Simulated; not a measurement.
# One crystal, many levels of theory: PtSe2/PtSe2 (1T bilayer)

Which level of theory is worth its cost for the gap of PtSe2/PtSe2 (1T bilayer)?

Program: an electronic-structure code. Level of theory: density functionals, hybrids and G0W0, plane waves, PAW. Results are calculated unless marked as measured.

**1. Set-up**

The cell holds 6 atoms: 2 Pt and 4 Se. Cell: a = 3.722 Å, b = 3.722 Å, c = 39.000 Å, α = 90.0°, β = 90.0°, γ = 120.0°. It derives from Pt1Se2. Regions: layer 1 (PtSe2), 3 atoms (1 Pt and 2 Se); layer 2 (PtSe2), 3 atoms (1 Pt and 2 Se). Vacuum lies along c.

The structure was relaxed with PBE-D3(BJ). At the settings of the band run the largest force is still 0.11 eV/Å. The runs that relaxed it are not among those shown. Spin-orbit coupling is left out unless a step names it. The Coulomb interaction is cut off across the vacuum.

**2. PBE on the 6×6×1 mesh**

Levels along a band path, at the cheap level, show where the edges lie and whether the meshes to come will hold them.

This step: DFT, PBE, plane waves, PAW; PAW set soft_1.

Input file input.yaml:

```yaml
crystal:
  lattice:
    - [3.7216582853, 0.0, 0.0]
    - [-1.8608291427, 3.2230506193, 0.0]
    - [0.0, 0.0, 39.0]
  atoms:
    - { symbol: Pt, position: [0.0, 0.0, 0.4328692957] }
    - { symbol: Se, position: [0.3333333333, 0.6666666667, 0.4662805225] }
    - { symbol: Se, position: [0.6666666667, 0.3333333333, 0.3989890657] }
    - { symbol: Pt, position: [0.3333333333, 0.6666666667, 0.5671446757] }
    - { symbol: Se, position: [0.0, 0.0, 0.6010109343] }
    - { symbol: Se, position: [0.6666666667, 0.3333333333, 0.5335265406] }
  periodic: [true, true, false]
kpoints:
  mp_grid: { grid: [6, 6, 1] }
  band_path:
    path:
      - [0, 0, 0]
      - [0.5, 0, 0]
      - [0.3333333333333, 0.3333333333333, 0]
      - [0, 0, 0]
    npoints: 10
hamiltonian:
  xc: pbe
  pseudopotentials: { kind: paw, paw: { folder: soft_1 } }
scf:
  occupations: { method: fermi_dirac, width: 0.02 }
  n_extra_bands: 6
output:
  eigenvalues: true
  forces: true
  stress: true
  write_density: true
  write_potential: true
  elf: true
  volumetric_format: npy
```

Launch:

```
dft run input.yaml --threads 3 --pin off --max-ram 92160MiB --backend cuda --events-out ev --progress --plain --runs-dir out --devices 1 --max-vram 13GiB
```

Numbers of over 12 decimals in the logs are rounded to 6 here.

The program printed:

```text
scf.n_extra_bands = 6 over 50 filled bands (N_el = 100.0): the run solves 56 bands
GPUs: using 1 of 1 available (devices: 1).
Engine: dft, x86_64-unknown-linux-gnu
Pseudopotentials: kind: paw
Pseudopotential: Pt, paw, valence charge 18, recommended cutoff 420 eV (normal), soft_1/Pt.paw
Pseudopotential: Se, paw, valence charge 16, recommended cutoff 420 eV (normal), soft_1/Se.paw
Functional definition: PBE
  parameter kappa = 0.804
  parameter beta = 0.066725
  exchange = pbe_x(kappa = kappa, mu = beta*pi^2/3)
  correlation = pbe_c(beta = beta)
device memory: the entry about to start is reckoned to put 6.0 GiB on a device that reports 57.1 GiB free (of which the cap on the GPU budget leaves the run 13.0 GiB)
GPU FFT provider: cuFFT
GPU libraries: cuBLAS 13.8.2, cuFFT 12.4.0, cuSOLVER 12.3.4
Crystal: 6 atoms, lattice volume = 467.809 Å³
Basis set: ecut = 420 eV, 9215 PW (Γ), exchange–correlation on 50×50×540 points (8 copies of the dense FFT grid, shifted against one another)
Bands: 56, of which v1, the nominal top of the filled ones, is band 50 counted from 1 (49 counted from 0)
Symmetry: 6 space group operations
Space group: P3m1 (ITA 156), of the structure as read, at distance tolerance 7.8e-5 Å
k-points: 7 of 36 (time reversal used)
Non-local potential: Pt, projectors of the file, l = 0: 3, l = 1: 2, l = 2: 2, l = 3: 1
Non-local potential: Se, projectors of the file, l = 0: 2, l = 1: 2, l = 2: 3, l = 3: 1
PAW form: soft (Blöchl's): semilocal exchange-correlation on the pseudo side does not see the compensation charge
PAW one-centre angular grid: Pt, 590 points (default); XC on 64 Gauss nodes
PAW one-centre angular grid: Se, 590 points (default); XC on 64 Gauss nodes
Initial density: superposition of atomic densities (neutral atoms: chi_scale 0, normalization atom)
Initial wavefunctions: pseudopotential atomic-orbital guess
GPU buffer pool allocated for 168750 grid points (all kernels)
GPU transforms: local potential and band sums: pruned to the plane-wave sphere, on 25×25×270
Functional: x = pbe(κ = 0.804, μ = 0.219515), c = pbe(β = 0.066725)
SCF iter   1: F=—  HF=-46929.630638 eV  |F-HF|=—  |Δ(HF+E_count)|=         —  Δρ=4.12e-2  dr2=8.74e0  ethr=3.10e-3  ⟨swp⟩=12.7  Hψ=2002  notcnv=0
preconditioner: auto → Resta (q_TF=auto, 2.110 Å⁻¹)  ε∞=3.0  [insulator: Δε(μ)=1.244 eV  Ē_g=8.037 eV  σ=0.020 eV  W_gap=1.00  n_scr=92 (ndim 8)  ℏωp=11.4 eV  f_vac=0.711  D(μ)=0.00/eV (n_scr^D=0)  ε∞_Penn≈3.0  vacuum switching on, ρ_ref=4.7e-3 e/Å³]
SCF iter   2: F=—  HF=-46928.710776 eV  |F-HF|=—  |Δ(HF+E_count)|=   9.20e-1  Δρ=2.02e-2  dr2=3.58e0  ethr=3.10e-3  ⟨swp⟩=4.0  Hψ=1014  notcnv=0  defer=14
SCF iter   3: F=—  HF=-46928.107085 eV  |F-HF|=—  |Δ(HF+E_count)|=   6.04e-1  Δρ=9.20e-3  dr2=2.85e-1  ethr=3.10e-3  ⟨swp⟩=3.0  Hψ=698  notcnv=0  defer=11
SCF iter   4: F=—  HF=-46928.125032 eV  |F-HF|=—  |Δ(HF+E_count)|=   1.79e-2  Δρ=4.93e-3  dr2=1.18e0  ethr=2.85e-4  ⟨swp⟩=5.1  Hψ=901  notcnv=0  defer=10
SCF iter   5: F=—  HF=-46928.069583 eV  |F-HF|=—  |Δ(HF+E_count)|=   5.54e-2  Δρ=1.23e-3  dr2=5.97e-2  ethr=2.85e-4  ⟨swp⟩=4.1  Hψ=677  notcnv=0  defer=10
SCF iter   6: F=—  HF=-46928.063347 eV  |F-HF|=—  |Δ(HF+E_count)|=   6.24e-3  Δρ=5.34e-4  dr2=4.68e-3  ethr=5.97e-5  ⟨swp⟩=4.0  Hψ=673  notcnv=0  defer=10
SCF iter   7: F=—  HF=-46928.063646 eV  |F-HF|=—  |Δ(HF+E_count)|=   3.00e-4  Δρ=2.50e-4  dr2=4.23e-4  ethr=4.68e-6  ⟨swp⟩=2.9  Hψ=597  notcnv=0  defer=10
SCF iter   8: F=—  HF=-46928.063946 eV  |F-HF|=—  |Δ(HF+E_count)|=   3.00e-4  Δρ=9.77e-5  dr2=9.89e-5  ethr=4.23e-7  ⟨swp⟩=3.0  Hψ=702  notcnv=0  defer=10
SCF iter   9: F=—  HF=-46928.064123 eV  |F-HF|=—  |Δ(HF+E_count)|=   1.77e-4  Δρ=4.87e-5  dr2=2.00e-5  ethr=9.89e-8  ⟨swp⟩=3.0  Hψ=648  notcnv=0  defer=10
SCF iter  10: F=—  HF=-46928.064125 eV  |F-HF|=—  |Δ(HF+E_count)|=   1.70e-6  Δρ=1.44e-5  dr2=7.97e-7  ethr=2.00e-8  ⟨swp⟩=3.0  Hψ=684  notcnv=0  defer=10
SCF iter  11: F=—  HF=-46928.064126 eV  |F-HF|=—  |Δ(HF+E_count)|=   1.28e-6  Δρ=4.98e-6  dr2=1.82e-7  ethr=7.97e-10  ⟨swp⟩=4.1  Hψ=934  notcnv=0  defer=10
SCF iter  12: F=-46928.064126 eV  HF=-46928.064126 eV  |F-HF|=4.63e-8  |Δ(HF+E_count)|=   1.63e-7  Δρ=1.43e-6  dr2=1.45e-8  ethr=1.00e-10  ⟨swp⟩=25.1  Hψ=3886  notcnv=0
SCF 1 converged in 12 iterations: F = -46928.064126 eV  dr2 = 1.45e-8
  Residual-converged pass: ⟨swp⟩=1.0  Hψ=420  notcnv=0  max |occ|·‖R‖ = 7.0e-9 eV (tolerance 1.0e-8 eV)  dr2=1.45e-8  dr2_onsite=1.09e-9  max |Δocc| = 3.7e-20
[...]
device memory: the entry about to start is reckoned to put 4.3 GiB on a device that reports 52.3 GiB free (of which the cap on the GPU budget leaves the run 13.0 GiB)
NSCF: frozen V_eff on 31 k-points
WARN: The input density's exchange-correlation potential varies sharply where the density is thin. Do not read a vacuum level from v_tot or v_xc, or from such a field of the output density. On a cell that repeats whose density bears no net charge and no dipole along the vacuum's axis use v_es (v_loc + v_h of the components); under efield.dipole_correction with no amplitude use v_es + v_field, which holds any external [...]
SCF converged after 12 iterations
Free energy (F): -46928.064126 eV
Harris-Foulkes:  -46928.064126 eV  (|F-HF|=4.63e-8)
Internal energy: -46928.064126 eV  (E = F + TS)
E sigma→0 (E₀):  -46928.064126 eV
Fermi energy:    -4.722077 eV
--- Per-component energies (eV) ---
  E_band       = -3699.984631
  E_kinetic    = 1633.910723
  E_local      = -501782.734760  (includes V_loc(G=0)·N_el)
  E_nonlocal   = -1008.708071
  E_hartree    = 249875.906470
  E_xc         = -804.893510
  E_vxc        = -904.087383  (∫ρ·V_xc dr)
  E_paw        = -27489.006006  (= ΣΔE_a)
  E_vpaw       = -1390.156456  (= ΣTr[D̂ρ^β])
  E_aug_tail   = 0.000796  (compensation charges beyond the density's cutoff)
  E_ewald      = 232647.460231
  E_smearing   = -0.000000  (= −TS)
  E_closure    = -0.000000  (closes the sum)
  Σ components = -46928.064126   (vs F -46928.064126, Δ=0.00e0)
--- Forces (eV/Å), atoms counted from 1 ---
  atom   1  Pt     0.00000000     0.00000000    -0.10023155
  atom   2  Se     0.00000000    -0.00000000    -0.04931036
  atom   3  Se    -0.00000000     0.00000000    -0.10761615
  atom   4  Pt     0.00000000     0.00000000     0.09679944
  atom   5  Se    -0.00000000    -0.00000000     0.10746252
  atom   6  Se     0.00000000    -0.00000000     0.05290072
  max |Σ_I F_I| component: 4.61e-6 eV/Å
--- 2D stress c σ (N/m, compression-positive) ---
        3.068735       0.000000       0.000000
        0.000000       3.068735       0.000000
        0.000000       0.000000       0.000000
  P = ½ c Tr σ = 3.0687 N/m
--- Band table (eV; the first three rows and the last of 7) ---
  k-point 0: bands = [... 46 lower, -5.8950, -5.6517, -5.6517, -5.2797, -2.9349, -2.9349, -2.6362, -2.6362, ... 2 higher]
  k-point 1: bands = [... 46 lower, -5.9735, -5.8551, -5.6986, -5.1621, -4.0505, -3.7270, -3.2916, -2.8990, ... 2 higher]
  k-point 2: bands = [... 46 lower, -6.7250, -6.4756, -6.4536, -6.0531, -4.1712, -3.4055, -3.3977, -2.8894, ... 2 higher]
  k-point 6: bands = [... 46 lower, -6.9147, -6.7126, -6.5368, -6.5258, -4.3036, -3.9984, -3.8890, -3.3532, ... 2 higher]
```

Elapsed: 12 s, on 1 × NVIDIA H100 80GB HBM3 (shared by 6 runs) with 3 threads of AMD EPYC 7R13 (Zen 3), shared host; peak memory 1.1 GiB.

Numbers from this step:

| Quantity | Value |
| --- | --- |
| filled bands | 50 |
| gap | 0.4395 eV |
| valence top at | k = (0.067, 0.067, 0.000) |
| conduction bottom at | k = (0.250, 0.000, 0.000) |
| least direct gap | 1.076 eV |
| cell height | 39.00 Å |
| thickness between outer atoms | 7.879 Å |
| ionisation potential (top face) | 4.900 eV |
| electron affinity (top face) | 4.461 eV |

The gap is indirect, with the least direct gap 0.64 eV higher.

**3. PBE+SOC on the 6×6×1 mesh**

Spin-orbit coupling can split or shift the edges; a non-collinear run measures by how much.

This step: DFT, PBE with spin-orbit coupling, plane waves, PAW; PAW set soft_1.

input.yaml, the sections that differ from step 2:

```yaml
kpoints:
  mp_grid: { grid: [6, 6, 1] }
  band_path:
    path:
      - [0.0, 0.0, 0.0]
      - [0.5, 0.0, 0.0]
      - [0.3333333333, 0.3333333333, 0.0]
      - [0.0666666667, 0.0666666667, 0.0]
      - [0.25, 0.0, 0.0]
      - [0.2, 0.0, 0.0]
    npoints: 1
hamiltonian:
  xc: pbe
  pseudopotentials: { kind: paw_fr, paw: { folder: soft_1 } }
scf:
  occupations: { method: fermi_dirac, width: 0.02 }
  n_extra_bands: 12
magnetization:
  noncollinear: true
  spin_orbit: true
# crystal, output: as in step 2
```

The program printed:

```text
[...]
GPUs: using 1 of 1 available (devices: 1).
[...]
non-collinear run that drives no moment, with spin-orbit: no starting moment large enough to seed its density (crystal.atoms[].spin), no starting occupations that ask for one, no magnetisation constraint and no magnetic field, so the semilocal B_xc is pinned to zero
[...]
GPU FFT provider: cuFFT
GPU libraries: cuBLAS 13.8.2, cuFFT 12.4.0, cuSOLVER 12.3.4
Crystal: 6 atoms, lattice volume = 467.809 Å³
Basis set: ecut = 420 eV, 9215 PW (Γ), exchange–correlation on 50×50×540 points (8 copies of the dense FFT grid, shifted against one another)
Bands: 112, of which v1, the nominal top of the filled ones, is band 100 counted from 1 (99 counted from 0)
Symmetry: 6 space group operations + 6 with time reversal
[...]
k-points: 7 of 36 (time reversal used)
[...]
atom   2  Se     0.00000000    -0.00000000    -0.04308104
  atom   3  Se    -0.00000000     0.00000000    -0.12418661
  atom   4  Pt     0.00000000     0.00000000     0.10240774
  atom   5  Se    -0.00000000    -0.00000000     0.12436938
  atom   6  Se     0.00000000    -0.00000000     0.04407729
  max |Σ_I F_I| component: 2.03e-5 eV/Å
--- 2D stress c σ (N/m, compression-positive) ---
        3.125705       0.000000       0.000000
        0.000000       3.125705       0.000000
        0.000000       0.000000       0.000000
  P = ½ c Tr σ = 3.1257 N/m
--- Band table (eV; the first three rows and the last of 7) ---
  k-point 0: bands = [... 96 lower, -5.4465, -5.4465, -5.2135, -5.2135, -2.9611, -2.9611, -2.9124, -2.9124, ... 8 higher]
  k-point 1: bands = [... 96 lower, -5.6338, -5.6210, -5.1194, -5.1021, -4.0639, -4.0236, -3.7468, -3.7158, ... 8 higher]
  k-point 2: bands = [... 96 lower, -6.3299, -6.2939, -5.9603, -5.9462, -4.1520, -4.1426, -3.4359, -3.4120, ... 8 higher]
  k-point 6: bands = [... 96 lower, -6.6041, -6.4714, -6.4478, -6.4290, -4.3092, -4.2583, -4.0109, -3.9829, ... 8 higher]
[key lines of the parts left out:]
SCF converged after 13 iterations
Magnetization: |M| = 0.0000 μB,  M = (+0.0000, +0.0000, +0.0000) μB
Free energy (F): -46998.033729 eV
Fermi energy:    -4.692085 eV
```

Wall time 14 s (1 × NVIDIA H100 80GB HBM3 (shared by 6 runs) with 3 threads); peak memory 1.5 GiB.

Numbers from this step:

```
gap                             : 0.3919 eV
valence top at                  : k = (0.067, 0.067, 0.000)
conduction bottom at            : k = (0.250, 0.000, 0.000)
least direct gap                : 0.9898 eV
cell height                     : 39.00 Å
thickness between outer atoms   : 7.879 Å
ionisation potential (top face) : 4.831 eV
electron affinity (top face)    : 4.439 eV
```

The gap stands −0.05 eV against PBE.

**4. HSE06 on the 6×6×1 mesh**

HSE06 mixes in a quarter of exact exchange at short range. Exchange couples all pairs of k points, which makes a full band path dear, so levels are read on the mesh and at chosen points.

This step: DFT, HSE06, plane waves, PAW; PAW set soft_1.

input.yaml, the sections that differ from step 3:

```yaml
hamiltonian:
  xc: hse06
  pseudopotentials: { kind: paw, paw: { folder: soft_1 } }
scf:
  occupations: { method: fixed }
  n_extra_bands: 6
output:
  eigenvalues: true
# crystal, kpoints: as in step 3
# magnetization: removed
```

The program printed:

```text
[...]
GPUs: using 1 of 1 available (devices: 1).
[...]
davidson cushion auto → on  (no smearing: the cushion is to keep the highest requested band from converging to the state above it; pin scf.eigensolver.cushion to override)
[...]
GPU FFT provider: cuFFT
GPU libraries: cuBLAS 13.8.2, cuFFT 12.4.0, cuSOLVER 12.3.4
Crystal: 6 atoms, lattice volume = 467.809 Å³
Basis set: ecut = 420 eV, 9215 PW (Γ)
[...]
k-point 0: bands = [... 46 lower, -6.3706, -6.0978, -6.0978, -5.6133, -2.7849, -2.7849, -2.4397, -2.4397, ... 2 higher]
  k-point 1: bands = [... 46 lower, -6.5524, -6.4381, -6.2381, -5.5851, -3.9805, -3.6228, -3.1355, -2.6901, ... 2 higher]
  k-point 2: bands = [... 46 lower, -7.4672, -7.1443, -7.0986, -6.6647, -4.0682, -3.2355, -3.2333, -2.6564, ... 2 higher]
  k-point 6: bands = [... 46 lower, -7.9138, -7.6677, -7.4201, -7.4007, -4.1846, -3.8578, -3.7131, -3.1380, ... 2 higher]
  the weakly bound empty levels are not read free of the cell's end (exact_exchange)
[key lines of the parts left out:]
Free energy (F): -46938.353709 eV
Fermi energy:    -5.585124 eV
```

Elapsed: 52 s, on 1 × NVIDIA H100 80GB HBM3 (shared by 6 runs) with 3 threads; peak memory 2 GiB.

Numbers from this step:

```yaml
gap: 0.9097 eV
valence_top_at: k = (0.067, 0.067, 0.000)
conduction_bottom_at: k = (0.250, 0.000, 0.000)
least_direct_gap: 1.591 eV
ionisation_potential_top_face: 5.280 eV
electron_affinity_top_face: 4.370 eV
```

The gap stands +0.47 eV against PBE.

(Part 1 of 2 ends here.)

[Paths, hosts, dates, memory and timing lines, banners, echoed tables and standing remarks are left out of the program output.]

[Logs are printed without paths, hosts, clocks, repeated set-up lines and the standing remarks that a program may print on its own settings, such as how far it seeks lower states.]

[Runs of the session that timed out or met a known fault of the program may be left out.]

[Cells called generated may have been cut or substituted from an entry of the Crystallography Open Database or the Materials Project.]

[Hosts, paths, dates, database ids (printed as entryN), source tags and the programs' standing remarks are cut or masked in the printed files.]
